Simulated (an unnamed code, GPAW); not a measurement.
# Geometry or basis: what sets the conductance of a Ti chain with an O atom bridging one bond, part 2 of 4

Aim: the conductance of a Ti chain with an O atom bridging one bond after relaxation, and whether geometry, basis or functional moves it most.

GPAW 26.7.0 and the unnamed code; unnamed-code plane waves; relaxation of the junction with the lead ends held; PAW set soft_1 (the session's first sound run).

So far. Step 2 (Relaxation): The relaxation lowered the energy of the cell by 3.15 eV.

## 3. Plane waves, PBE

Plane waves give the reference curve, free of the bias of atom-centred orbitals.

This step: unnamed-code plane waves; Landauer transmission by layers, zero bias; PAW set soft_1 (unnamed code).

input.yaml reads:

```yaml
crystal:
  lattice:
    - [9.0, 0.0, 0.0]
    - [0.0, 9.0, 0.0]
    - [0.0, 0.0, 37.0]
  atoms:
    - { symbol: Ti, position: [0.5, 0.5, 0.0310810811] }
    - { symbol: Ti, position: [0.5, 0.5, 0.0932432432] }
    - { symbol: Ti, position: [0.5, 0.5, 0.1554054054] }
    - { symbol: Ti, position: [0.5, 0.5, 0.2175675676] }
    - { symbol: Ti, position: [0.5, 0.5, 0.2797297297] }
    - { symbol: Ti, position: [0.5, 0.5, 0.3418918919] }
    - { symbol: Ti, position: [0.5821570075, 0.5617798685, 0.3882537868] }
    - { symbol: Ti, position: [0.6190300552, 0.588505864, 0.4845824534] }
    - { symbol: O, position: [0.603993271, 0.577205505, 0.5310318759] }
    - { symbol: Ti, position: [0.6228529011, 0.5884879877, 0.5843675536] }
    - { symbol: Ti, position: [0.667360197, 0.6159887287, 0.6344772952] }
    - { symbol: Ti, position: [0.5, 0.5, 0.6581081081] }
    - { symbol: Ti, position: [0.5, 0.5, 0.7202702703] }
    - { symbol: Ti, position: [0.5, 0.5, 0.7824324324] }
    - { symbol: Ti, position: [0.5, 0.5, 0.8445945946] }
    - { symbol: Ti, position: [0.5, 0.5, 0.9067567568] }
    - { symbol: Ti, position: [0.5, 0.5, 0.9689189189] }
kpoints:
  mp_grid: { grid: [1, 1, 2] }
hamiltonian:
  xc: pbe
  pseudopotentials: { kind: paw, paw: { folder: soft_1 } }
scf:
  occupations: { method: fermi_dirac, width: 0.1 }
output:
  transmission:
    leads: [[0, 1]]
    e_range: [-2, 2]
    de: 0.025
    kmesh: [1, 1]
    reduced_basis: true
  write_potential: true
  write_density: true
  volumetric_format: npy
  elf: true
```

Run with:

```console
$ dft run input.yaml --threads 4 --pin off --max-ram 8192MiB --backend cpu --events-out ev --progress --plain --runs-dir out
```

Numbers of over 12 decimals in the logs are rounded to 6 here.

Log:

```text
[...]
Crystal: 17 atoms, lattice volume = 2997.000 Å³
Basis set: ecut = 420 eV, 58559 PW (Γ)
Bands: 119, of which v1, the nominal top of the filled ones, is band 99 counted from 1 (98 counted from 0)
Symmetry: 1 space group operations
[...]
k-points: 2
[...]
SCF iter   1: F=—  HF=-40548.289715 eV  |F-HF|=—  |Δ(HF+E_count)|=         —  Δρ=6.14e-2  dr2=3.18e2  ethr=3.10e-3  ⟨swp⟩=7.5  Hψ=827  notcnv=0
[...]
SCF iter  27: F=-40508.476114 eV  HF=-40508.476114 eV  |F-HF|=7.33e-8  |Δ(HF+E_count)|=   5.22e-8  Δρ=1.45e-6  dr2=8.78e-8  ethr=5.05e-11  ⟨swp⟩=16.0  Hψ=1203  notcnv=0
SCF 1 converged in 27 iterations: F = -40508.476114 eV  dr2 = 8.78e-8
[...]
transmission: 46 of 276 steps passed
transmission: 92 of 276 steps passed
[...]
transmission: 276 of 276 steps passed
WARN: The output density's exchange-correlation potential varies sharply where the density is thin. Do not read a vacuum level from v_tot or v_xc, or from such a field of the output density. On a cell that repeats whose density bears no net charge and no dipole along the vacuum's axis use v_es (v_loc + v_h of the components); under efield.dipole_correction with no amplitude use v_es + v_field, which holds any externa [...]
SCF converged after 27 iterations
Free energy (F): -40508.476114 eV
[...]
Internal energy: -40506.637887 eV  (E = F + TS)
E sigma→0 (E₀):  -40507.557001 eV
Entropy (-TS):   -1.838227 eV (-108.131 meV/atom)
Fermi energy:    -1.790208 eV
[...]
--- Band table (eV) ---
  k-point 0: bands = [... 95 lower, -1.8737, -1.7974, -1.7882, -1.7754, -1.7494, -1.7452, -1.6983, -1.6909, ... 36 higher]
  k-point 1: bands = [... 95 lower, -1.8272, -1.7929, -1.7809, -1.7763, -1.7544, -1.7026, -1.6924, -1.6843, ... 36 higher]
--- Transmission ---
  basis      : 717 plane waves across, 46 finite elements along
  points     : 1, standing for a mesh of 1 x 1
  filling    : by the input's occupations and mesh, since the crystals that have channels conduct as metals do. If one of these is a semiconductor, that mesh has misplaced its level
  energies   : 161 from -2.000000 to 2.000000 eV about the Fermi level, 0.025000 eV apart; the leads are filled to 0.000000 eV, and channels, transmission and decay are at 0.000000 eV
  crystal 0  : Ti1, at the sites [0, 1], period 2.3000 Å, over 27.60 Å; its Hamiltonian steps by up to 15.7 meV
    offset         : up to 0.0000 Å between an atom of the period and one for which it stands
    filled         : 27.1 meV under the level at which it is neutral
    channels       : 4.000000e0 a spin
    conductance    : 4.8638e14 S/m² at 300 K; may be off by some 0.1 % by where its bands' edges are placed, 8.6 % from the distance to neutral
  junction   : crystal 0 to crystal 0, 0.70 to 35.40 Å
    transmission   : 4.703321e-1 a spin
    error estimate : 7.121069e-4 a spin from the reduction of the transverse basis, at the most 1.497241e-3 at 0.625000 eV
    conductance    : 3.5569e13 S/m² at 300 K (3.5543e13 on every other energy)
    error estimate : 0.1 % from the energy spacing and 50.1 % from band edges of the leads and from resonances (wavevectors taken as independent; lower de), 0.2 % from the reduction of the transverse basis, 26.6 % from the steps of its leads' Hamiltonians or their offsets (lay more layers), 13.3 % from the distance to neutral
    resistance     : 2.6055e-2 Ω µm² beyond half of each lead's own
```

It took 9.6 min on 4 threads of Arm Neoverse V2, shared host; peak memory 4.4 GiB.

The column dr2 measures how far the density is from self-consistency, as an energy; F and HF (Harris–Foulkes) agree once it is small.

Numbers from this step:

```
free energy                                             : -40508.4761 eV
lead level                                              : 0 eV from the Fermi level
transmission at the Fermi level (one spin)              : 0.4703
open channels of the lead at the Fermi level (one spin) : 4
step of the potential along the lead                    : 15.7 meV
offset of the lead                                      : 0 Å
filling of the lead less its bulk value, in size        : 27.1 meV
conductance                                             : 0.3718 G₀
```

One spin. The transmission, zone mean by energy, zero at the Fermi level:

energy (eV), transmission, zone mean and a bar:
```
   -2.000       0.00 
   -1.800       0.00 
   -1.600       0.01 
   -1.400       0.02 
   -1.200       0.09 ##
   -1.000       0.05 #
   -0.800       0.12 ##
   -0.600       0.10 ##
   -0.400       0.12 ##
   -0.200       0.20 ###
    0.000       0.47 ########
    0.100       0.99 #################
    0.200       0.61 ###########
    0.400       0.65 ###########
    0.600       1.35 ########################
    0.650       1.70 ##############################
    0.800       0.36 ######
    1.000       0.13 ##
    1.200       0.52 #########
    1.400       0.52 #########
    1.600       0.68 ############
    1.800       0.22 ####
    2.000       0.85 ###############
```

One spin. Table of open channels, zone mean by energy, zero at the Fermi level:

```
energy (eV)  open channels, zone mean
     -2.000                         1
     -1.900                         1
     -1.800                         1
     -1.700                         1
     -1.600                         1
     -1.500                         1
     -1.400                         1
     -1.300                         1
     -1.200                         3
     -1.100                         3
     -1.000                         3
     -0.900                         4
     -0.800                         4
     -0.700                         4
     -0.600                         4
     -0.500                         4
     -0.400                         4
     -0.300                         4
     -0.200                         4
     -0.100                         4
      0.000                         4
      0.100                         6
      0.200                         6
      0.300                         6
      0.400                         6
      0.500                         6
      0.600                         6
      0.700                         6
      0.800                         6
      0.900                         6
      1.000                         6
      1.100                         4
      1.200                         4
      1.300                         4
      1.400                         4
      1.500                         4
      1.600                         4
      1.700                         2
      1.800                         2
      1.900                         2
      2.000                         2
```

Crystal 0, spin -, k parallel (0, 0); distinct values, listed up to 1.5 1/Å. Im kz of the slowest decaying states against energy, zero at the Fermi level:

```
energy (eV)  decay 1 (Å⁻¹)  decay 2 (Å⁻¹)  decay 3 (Å⁻¹)  decay 4 (Å⁻¹)
     -2.000          0.428          0.429          0.484          0.913
     -1.800          0.364          0.366          0.431          0.872
     -1.600          0.285          0.287          0.372          0.828
     -1.400          0.168          0.171          0.303          0.780
     -1.200          0.218          0.728          0.739          0.901
     -1.000         0.0640          0.670          0.680          0.869
     -0.800          0.604          0.615          0.835          0.835
     -0.600          0.527          0.538          0.799          0.799
     -0.400          0.431          0.444          0.761          0.761
     -0.200          0.301          0.317          0.720          0.720
      0.000         7.8e-4          0.675          0.676          0.902
      0.200          0.626          0.627          0.872           1.02
      0.400          0.569          0.570          0.840          0.993
      0.600          0.501          0.502          0.808          0.964
      0.800          0.406          0.408          0.774          0.933
      1.000          0.101          0.131          0.738          0.901
      1.200          0.262          0.263          0.700          0.869
      1.400          0.304          0.304          0.661          0.834
      1.600          0.324          0.324          0.619          0.799
      1.800          0.261          0.263          0.332          0.333
      2.000          0.333          0.333          0.374          0.375
```

Crystal 0, spin -, k parallel (0, 0). Re kz of states that move upwards against energy, zero at the Fermi level:

```
energy (eV)  channel 1 (Å⁻¹)  channel 2 (Å⁻¹)  channel 3 (Å⁻¹)  channel 4 (Å⁻¹)  channel 5 (Å⁻¹)  channel 6 (Å⁻¹)
    -2.0000            0.288                -                -                -                -                -
    -1.7500            0.354                -                -                -                -                -
    -1.5000            0.414                -                -                -                -                -
    -1.2500            -1.26            -1.25            0.470                -                -                -
    -1.0000            -1.08            -1.08            0.524                -                -                -
    -0.7500           -0.971           -0.969            0.219            0.575                -                -
    -0.5000           -0.881           -0.880            0.313            0.626                -                -
    -0.2500           -0.801           -0.800            0.383            0.675                -                -
     0.0000           -0.725           0.0390            0.103            0.440                -                -
     0.2500           -0.648           -0.647            0.372            0.383            0.490            0.770
     0.5000           -0.565           -0.564            0.535            0.538            0.544            0.816
     0.7500           -0.464           -0.463            0.577            0.677            0.682            0.861
     1.0000           -0.215           -0.198            0.616            0.810            0.814            0.906
     1.2500            0.654            0.950            0.952            0.956                -                -
     1.5000            0.690            0.995             1.13             1.14                -                -
     1.7500            0.726             1.04                -                -                -                -
     2.0000            0.761             1.09                -                -                -                -
```

The electrostatic potential energy of an electron (with the applied field's), less the Fermi level, planar mean oscillates, so the rows of the table below give means over windows of 2.29 Å about each position, cut where the curve ends. Its first 14 maxima inside the range that stand out by 2 % of the span (Å: eV): 2.4: 3.06, 4.6: 3.07, 7.0: 3.07, 9.2: 3.10, 11.5: 3.09, 13.5: 2.40, 16.1: 3.47, 18.9: 3.10, 20.3: 3.23, 22.5: 2.69, 25.5: 3.04, 27.8: 3.06, 30.0: 3.06, 32.4: 3.07. Its first 14 minima: 1.2: 1.65, 3.4: 1.65, 5.8: 1.64, 8.0: 1.67, 10.4: 1.63, 12.7: 1.76, 14.4: 1.61, 17.9: 1.65, 19.7: 2.81, 21.6: 1.66, 24.0: 0.629, 26.6: 1.63, 29.0: 1.64, 31.2: 1.64.

Electrostatic potential energy of an electron (with the applied field's), less the Fermi level, planar mean against z; means over each step:

z (Å), electrostatic potential energy of an electron (with the applied field's), less the Fermi level, planar mean (eV) and a bar from the least value:
```
     1.15       2.34 ###################
     3.44       2.34 ###################
     5.72       2.34 ###################
     8.02       2.36 ###################
    10.30       2.35 ###################
    12.59       2.29 ##################
    14.88       2.42 #####################
    17.18       2.56 #######################
    19.46       2.88 ##############################
    21.75       2.23 #################
    24.04       1.41 
    26.34       2.33 ###################
    28.62       2.33 ###################
    30.91       2.34 ###################
    33.21       2.34 ###################
    35.50       2.35 ###################
```

The valence density, planar mean oscillates, so the rows of the table below give means over windows of 2.22 Å about each position, cut where the curve ends. Its first 14 maxima inside the range that stand out by 2 % of the span (Å: e/Å³): 1.2: 0.135, 3.4: 0.134, 5.8: 0.135, 8.0: 0.134, 10.4: 0.135, 12.7: 0.139, 14.4: 0.140, 17.9: 0.142, 19.7: 0.0860, 21.6: 0.138, 23.5: 0.157, 24.3: 0.156, 26.6: 0.135, 29.0: 0.134. Its first 14 minima: 2.4: 0.0207, 4.6: 0.0206, 7.0: 0.0206, 9.2: 0.0208, 11.5: 0.0199, 13.5: 0.0380, 16.1: 0.00733, 18.8: 0.0238, 20.6: 0.0145, 22.5: 0.0353, 24.0: 0.146, 25.5: 0.0222, 27.8: 0.0207, 30.0: 0.0207.

The valence density, planar mean by z; means over each step:

```
z (Å)  valence density, planar mean (e/Å³)
 1.11                               0.0660
 3.33                               0.0660
 5.55                               0.0659
 7.77                               0.0659
 9.99                               0.0656
12.21                               0.0678
14.43                               0.0679
16.65                               0.0250
18.87                               0.0717
21.09                               0.0658
23.31                                0.108
25.53                               0.0647
27.75                               0.0619
29.97                               0.0622
32.19                               0.0625
34.41                               0.0630
36.63                               0.0832
```

Electrostatic potential energy in the ca plane at fractional y = 0.577, with atoms of Ti and O within 0.2 Å of it. With pseudopotentials it is smooth inside the atoms' cores, unlike the true potential.

Values in eV, 13 rows by 16 columns, each cell a mean:
```
  2   2   2   2   2   2   2   2   2   2   2   2   1   1   1   2
  2   2   2   1   1   2   1   1   1   2   1   1   0   0   1   2
  2   2   1   0   0   1   0  -1   1   1  -1  -1  -4  -5   0   2
  1   2   0  -6  -4   0  -7 -19  -3   0 -12 -17 -25 -23  -1   1
 -1  -1  -4 -30 -21  -1 -19 -39 -26 -25 -29 -37 -33 -29  -2  -1
-10  -9 -16 -36 -28  -1 -15 -36 -23 -25 -23 -30 -12 -21  -9  -9
-16 -16 -24 -18 -13   0  -2  -8  -1   0  -4  -5  -2 -24 -16 -16
 -6  -6  -9  -2  -1   1   1   0   1   2   1   1   0  -9  -6  -6
  0   0  -1   1   1   2   2   2   2   2   1   1   1  -1   0   0
  1   1   1   2   2   2   2   2   2   2   2   2   1   1   1   1
  2   2   2   2   2   2   2   2   2   2   2   2   1   1   1   2
  2   2   2   2   2   2   2   2   2   2   2   2   2   1   2   2
  2   2   2   2   2   2   2   2   2   2   2   2   2   1   1   2
```
Columns run along c (16.0 Å, from fractional 0.29 to 0.72 of the cell; values clipped at the 3rd and 97th percentile), rows up along a (9.0 Å). Atoms in or near the plane, at fractional coordinates: Ti at (0.39, 0.58), Ti at (0.48, 0.62), O at (0.53, 0.60), Ti at (0.58, 0.62).

ELF in the ca plane at fractional y = 0.577, with atoms of Ti and O within 0.2 Å of it. It is the smooth field of the valence electrons, not physical close to the nuclei.

Ten even steps from '0' (0.00) to '9' (0.80), each cell a mean:
```
00000000000000012345431000001356532000000000
00000000000001234566642000001478752100000000
00001221000012356677652100002579863000001110
00123443100124677777642100001479962000012321
01234664210135788654432111000247852000024542
12346775200125897322211233200024543432136863
24556785100114896113421477510244347885148974
24655674124422694037872699933888438886248973
13542344479842593179884887944878527885247841
12431133587862494168884876953888513442125620
32322443488962496126852899951675333223323423
63323664357631498312311699830121376346632335
53323554442101489632211355410002586335522335
12431222564111478765321122100013785211212422
03541002587421246776421000000124664100013530
14752002588631124566421000000123542100025641
24653102477521011344320000000012221000136652
23542101355310000123210000000001110000135542
12321000123210000011110000000000000000123431
01110000011000000001100000000000000000012211
00000000000000000000000000000000000000000000
00000000000000000000000000000000000000000000
00000000000000000011110000000000000000000000
00000000000000001123320000000122210000000000
```
Columns run along c (16.0 Å, from fractional 0.29 to 0.72 of the cell), rows up along a (9.0 Å). Atoms in or near the plane, at fractional coordinates: Ti at (0.39, 0.58), Ti at (0.48, 0.62), O at (0.53, 0.60), Ti at (0.58, 0.62).

Valence density in the ca plane at fractional y = 0.577, with atoms of Ti and O within 0.2 Å of it. It is the smooth field of the valence electrons, not physical close to the nuclei.

Values in units of 1e0 e/Å³, 13 rows by 16 columns, each cell a mean:
```
0.0 0.0 0.0 0.0 0.0 0.0 0.0 0.0 0.0 0.0 0.0 0.0 0.0 0.0 0.0 0.0
0.0 0.0 0.0 0.0 0.0 0.0 0.0 0.0 0.0 0.0 0.0 0.0 0.0 0.0 0.0 0.0
0.0 0.0 0.0 0.0 0.0 0.0 0.0 0.1 0.0 0.0 0.0 0.1 0.2 0.1 0.0 0.0
0.0 0.0 0.1 0.1 0.1 0.1 0.1 0.8 0.2 0.3 0.4 0.8 2.0 1.7 0.1 0.0
0.1 0.1 0.2 2.7 1.6 0.1 1.0 7.2 2.1 3.0 3.5 5.8 3.2 2.9 0.2 0.1
0.3 0.3 0.7 5.9 3.3 0.1 0.6 4.3 1.9 3.0 1.9 3.0 0.6 0.9 0.4 0.3
0.6 0.6 1.1 1.0 0.5 0.1 0.1 0.2 0.2 0.2 0.1 0.2 0.2 1.1 0.6 0.6
0.2 0.2 0.2 0.1 0.0 0.0 0.0 0.0 0.0 0.0 0.0 0.0 0.1 0.2 0.2 0.2
0.0 0.0 0.0 0.0 0.0 0.0 0.0 0.0 0.0 0.0 0.0 0.0 0.0 0.0 0.0 0.0
0.0 0.0 0.0 0.0 0.0 0.0 0.0 0.0 0.0 0.0 0.0 0.0 0.0 0.0 0.0 0.0
0.0 0.0 0.0 0.0 0.0 0.0 0.0 0.0 0.0 0.0 0.0 0.0 0.0 0.0 0.0 0.0
0.0 0.0 0.0 0.0 0.0 0.0 0.0 0.0 0.0 0.0 0.0 0.0 0.0 0.0 0.0 0.0
0.0 0.0 0.0 0.0 0.0 0.0 0.0 0.0 0.0 0.0 0.0 0.0 0.0 0.0 0.0 0.0
```
Columns run along c (16.0 Å, from fractional 0.29 to 0.72 of the cell), rows up along a (9.0 Å). Atoms in or near the plane, at fractional coordinates: Ti at (0.39, 0.58), Ti at (0.48, 0.62), O at (0.53, 0.60), Ti at (0.58, 0.62).

The largest of the program's own error estimates on the conductance is 50 %. T at the Fermi level is 0.470 of 4 open channels a spin.

[end of part 2 of 4]

[Logs are printed without paths, hosts, clocks, repeated set-up lines and the standing remarks that a program may print on its own settings, such as how far it seeks lower states.]

[Hosts, paths, dates, database ids (printed as entryN), source tags and the programs' standing remarks are cut or masked in the printed files.]
